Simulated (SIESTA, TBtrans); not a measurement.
# 7 layers of MgO(001) between Fe (100) leads (relaxed at zero bias, lead layers held): electron transport, part 5 of 5

A study of how the conductance of 7 layers of MgO(001) between Fe (100) leads (relaxed at zero bias, lead layers held) changes with the level of theory. The current runs along the third cell vector; the first and last atoms are layers of the leads.

SIESTA 5.4.2 and TBtrans 5.4.2; PBE, numerical atomic orbitals (DZP), PseudoDojo norm-conserving files converted to PSML; other levels are named step by step (the session's first sound run).

So far, conductance (G₀): step 5 (T(E) at 0 V, case PBE, DZP, periodic) 1.7e-5.

### Step 7. T(E) at 0 V, case basis SZP

This step: PBE, numerical atomic orbitals (SZP), PseudoDojo norm-conserving files converted to PSML; Hamiltonian of the periodic cell between leads' self-energies (TBtrans 5.4.2).

Contents of TBT.fdf:

```
TS.Voltage 0 eV
TBT.HS DEV.TSHS
%block TBT.k
  18 0 0 0.0
  0 18 0 0.0
  0 0 1 0.0
%endblock TBT.k
%block TBT.Contour.line
  from -1.02 eV to 1.02 eV
  delta 0.04 eV
  method mid-rule
%endblock TBT.Contour.line
TBT.T.Bulk true
TBT.DOS.Gf true
TBT.T.Eig 0
TBT.Elecs.Eta 0.0001 eV
%include DEV.fdf
```

Run with:

```bash
$ OMP_NUM_THREADS=1 mpirun -n 4 tbtrans TBT.fdf > szp.tbt0.out
```

The program printed:

```text
[set-up: chosen lines alone; mixer, timer, moment and ruler lines and repeats of a warning are left out throughout]
                           *  WELCOME TO TBtrans  *
reinit: Reading from file TBT.fdf
reinit: System Label: DEV
tbt: Number of transport k-points = 164
tbt: Electronic temperature (reference)             =  300.0000 K
tbt: No applied bias
tbt:           >> Electrodes <<
tbt: >> Left
tbt:   Chemical shift                               =    0.000000 eV
tbt:   Electronic temperature                       =  300.000000 K
[...]
Left principal cell is perfect!
 Right principal cell is perfect!
Region (19): [A]-device
  [ 7 -- 25 ]
  [ 1 -- 6 ]
  [ 26 -- 31 ]
  [ 22 -- 25 ]
Region (4): [TRI] device region
tbt: [memory] sum of electrode and sparse: 7.809 MB
tbt: Estimated file size of DEV.TBT_UP.nc: 10.954 MB
[...]
Currents (ensure entire Fermi function window):
Left -> Right, V [V] / I [A]:  0.00000     V /  0.00000     A
Left -> Right, V [V] / P [W]:  0.00000     V /  0.00000     W
[...]
tbt: Estimated file size of DEV.TBT_DN.nc: 10.954 MB
[...]
Currents (ensure entire Fermi function window):
Left -> Right, V [V] / I [A]:  0.00000     V /  0.00000     A
Left -> Right, V [V] / P [W]:  0.00000     V /  0.00000     W
```

The job ended after 7 min (4 MPI ranks of Intel Xeon Platinum 8259CL at 2.50GHz (Skylake/Cascade Lake), shared host; peak memory 0.3 GiB).

This step gave:

| Item | Value |
| --- | --- |
| transmission of spin up | 7.02e-5 |
| transmission of spin down | 9.70e-7 |
| open channels, spin up | 2.095 |
| open channels, spin down | 0.7090 |
| conductance | 3.77e-5 G₀ |
| conductance per area | 3.56e10 S/m² |

Each spin. The transmission by energy, zero at the Fermi level:

| energy (eV) | up | down |
| --- | --- | --- |
| -1.000 | 3.8e-5 | 9.3e-6 |
| -0.920 | 4.7e-5 | 2.1e-5 |
| -0.800 | 5.4e-5 | 7.3e-6 |
| -0.720 | 5.7e-5 | 6.0e-6 |
| -0.600 | 5.8e-5 | 3.8e-6 |
| -0.520 | 5.9e-5 | 3.3e-6 |
| -0.440 | 6.0e-5 | 2.3e-6 |
| -0.320 | 6.1e-5 | 1.2e-6 |
| -0.240 | 6.3e-5 | 8.4e-7 |
| -0.160 | 6.5e-5 | 4.7e-7 |
| -0.040 | 6.9e-5 | 2.2e-7 |
| 0.000 | 7.0e-5 | 9.7e-7 |
| 0.040 | 7.2e-5 | 9.6e-6 |
| 0.160 | 7.9e-5 | 4.5e-7 |
| 0.240 | 8.4e-5 | 2.5e-7 |
| 0.320 | 9.1e-5 | 2.9e-7 |
| 0.440 | 1.0e-4 | 5.5e-7 |
| 0.520 | 1.2e-4 | 9.1e-7 |
| 0.600 | 1.3e-4 | 1.5e-6 |
| 0.720 | 1.6e-4 | 5.3e-6 |
| 0.800 | 1.8e-4 | 9.2e-6 |
| 0.920 | 2.3e-4 | 2.5e-5 |
| 1.000 | 2.7e-4 | 6.7e-5 |

The conductance is 3.8e-5 G0, 2.2 times that of the case PBE, DZP, periodic. Per area that is a resistance of 28.1 Ω µm².

### Step 8. Levels compared

This step: transmission of one junction over levels of basis, functional and code, with cost (SIESTA post-processed).

The levels are set side by side. They share one geometry, unless a row names other leads, so they differ by the settings that each row names.

Times from shared hosts. Ladder, by row:

| level | program | T at E_F, sum over listed spins | conductance (G0) | r.m.s. of T(E) from the first row | core-minutes, all zero-bias steps |
| --- | --- | --- | --- | --- | --- |
| PBE, DZP, periodic | TBtrans | 2.88e-5 | 1.71e-5 | 0 | 230.6 |
| basis SZP | TBtrans | 7.12e-5 | 3.77e-5 | 7.89e-5 | 111.8 |

1e-10 stands for smaller values and for energies where a level's lead has no channel. Transmission against energy, zero at the Fermi level:

| energy (eV) | PBE, DZP, periodic | basis SZP |
| --- | --- | --- |
| -1.000 | 1.3e-5 | 4.7e-5 |
| -0.960 | 1.5e-5 | 5.2e-5 |
| -0.880 | 1.9e-5 | 6.1e-5 |
| -0.840 | 2.0e-5 | 6.0e-5 |
| -0.800 | 2.1e-5 | 6.2e-5 |
| -0.720 | 2.2e-5 | 6.3e-5 |
| -0.680 | 2.2e-5 | 6.2e-5 |
| -0.640 | 2.2e-5 | 6.2e-5 |
| -0.560 | 2.3e-5 | 6.2e-5 |
| -0.520 | 2.3e-5 | 6.2e-5 |
| -0.440 | 2.3e-5 | 6.2e-5 |
| -0.400 | 2.4e-5 | 6.2e-5 |
| -0.360 | 2.4e-5 | 6.2e-5 |
| -0.280 | 2.5e-5 | 6.3e-5 |
| -0.240 | 2.5e-5 | 6.4e-5 |
| -0.200 | 2.6e-5 | 6.4e-5 |
| -0.120 | 2.7e-5 | 6.6e-5 |
| -0.080 | 2.7e-5 | 6.7e-5 |
| -0.040 | 2.8e-5 | 6.9e-5 |
| 0.000 | 2.9e-5 | 7.1e-5 |
| 0.040 | 5.6e-5 | 8.2e-5 |
| 0.080 | 3.1e-5 | 1.1e-4 |
| 0.120 | 3.6e-5 | 8.2e-5 |
| 0.200 | 3.3e-5 | 8.2e-5 |
| 0.240 | 3.4e-5 | 8.5e-5 |
| 0.280 | 3.5e-5 | 8.8e-5 |
| 0.360 | 3.7e-5 | 9.6e-5 |
| 0.400 | 3.9e-5 | 1.0e-4 |
| 0.440 | 4.0e-5 | 1.1e-4 |
| 0.520 | 4.4e-5 | 1.2e-4 |
| 0.560 | 4.6e-5 | 1.2e-4 |
| 0.640 | 5.1e-5 | 1.4e-4 |
| 0.680 | 5.5e-5 | 1.5e-4 |
| 0.720 | 5.9e-5 | 1.6e-4 |
| 0.800 | 6.6e-5 | 1.9e-4 |
| 0.840 | 7.0e-5 | 2.1e-4 |
| 0.880 | 7.5e-5 | 2.3e-4 |
| 0.960 | 8.9e-5 | 2.9e-4 |
| 1.000 | 9.8e-5 | 3.4e-4 |

### Step 9. Outcome

```
conductance, PBE, DZP, periodic                                                      : 1.7e-5 G₀
conductance, basis SZP                                                               : 3.8e-5 G₀
largest force component left on a free atom in the relaxation shown, at its settings : 0.0808 eV/Å
```

In words: The conductance is 1.7e-5 G0 by PBE, DZP, periodic and spans 1.7e-5 (PBE, DZP, periodic) to 3.8e-5 G0 (basis SZP) over the 2 levels of the ladder counted here; side tests aren't counted. So the choice decides the result. In the case PBE, DZP, periodic the junction passes 0.0012 % of what the lead's channels allow, which is tunnelling. Its spin polarisation (up − down)/(up + down) at the Fermi level is 98 %, and it runs from 4.2 to 100 % within 0.08 eV. Among rungs that give a conductance the cost spans 112 to 231 core-minutes on shared hosts, where costs within about 30 % count as alike and the number of cycles enters too; no other level comes within 10 % of the conductance by PBE, DZP, periodic. In the case PBE, DZP, periodic T(E), summed over spins, doesn't run one way near the Fermi level; it lies from 2.7e-5 to 5.6e-5 within 0.08 eV. The transverse mesh and the energy step were not refined, so the conductance is not shown to be converged. The barrier is strained to the lead's lattice, with one termination and registry; semilocal functionals give it too small a gap. Of the session's 8 records, 1 is not shown: repeated electrode runs and relaxations, cycles of the same form as earlier ones, some side tests of settings, or summaries that rest on unsound runs.

[Logs are printed without paths, hosts, clocks, repeated set-up lines and the standing remarks that a program may print on its own settings, such as how far it seeks lower states.]

[Hosts, paths, dates, database ids (printed as entryN), source tags and the programs' standing remarks are cut or masked in the printed files.]

[The hand estimate by Mott's formula is printed only where it lies within 25 % of the full integral.]
